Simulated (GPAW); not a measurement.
Computed results, one entry a study.

### How the form of the self-energy moves the gap of LiBr (honeycomb monolayer)

The cell holds 2 atoms: 1 Li and 1 Br. Its edges and angles: a = 4.156 Å, b = 4.156 Å, c = 11.400 Å, α = 90.0°, β = 90.0°, γ = 120.0°. Vacuum lies along c.

```xyz
2
Lattice="4.1555 0.0000 0.0000 -2.0778 3.5988 0.0000 0.0000 0.0000 11.4000" Properties=species:S:1:pos:R:3
Li    0.0000    2.3992    5.6829
Br    2.0778    1.1996    5.7172
```

```yaml
method: DFT, LDA, plane waves, PAW (and 3 further levels or steps)
program: GPAW 26.7.0
settings_of_one_run: cutoff 600 eV, GPAW PAW setups 1.2.1 data release, 9×9×1 k-mesh, nbands 397
cost: 4 runs, 28 min in all on 4 MPI ranks of Arm Neoverse V1, shared host (the runs of this entry)
notes: The structure was relaxed with LDA. Limits: no spin-orbit coupling. Bands and cutoff are finite, so the gap is not at the basis limit. The miss can reach some tenths of an eV and take either sign; the mesh is an error of its own. The program warns of a poor linear fit in the extrapolation of some level, so the extrapolated values are rough.
one_shot_hse06: 6.491 eV
g0w0_extrapolated_in_the_cutoff: 9.348 eV
one_shot_hartree_fock: 12.205 eV
known_limits: not at the basis limit; no spin-orbit coupling
```

G0W0, extrapolated in the cutoff: +2.857 eV against one-shot HSE06, at other bands or cutoff, so not like for like. One-shot Hartree-Fock: +5.714 eV against one-shot HSE06.

[Paths, hosts, dates, memory and timing lines, banners, echoed tables and standing remarks are left out of the program output.]

[Logs are printed without paths, hosts, clocks, repeated set-up lines and the standing remarks that a program may print on its own settings, such as how far it seeks lower states.]

[Runs of the session that timed out or met a known fault of the program may be left out.]

[Hosts, paths, dates, database ids (printed as entryN), source tags and the programs' standing remarks are cut or masked in the printed files.]
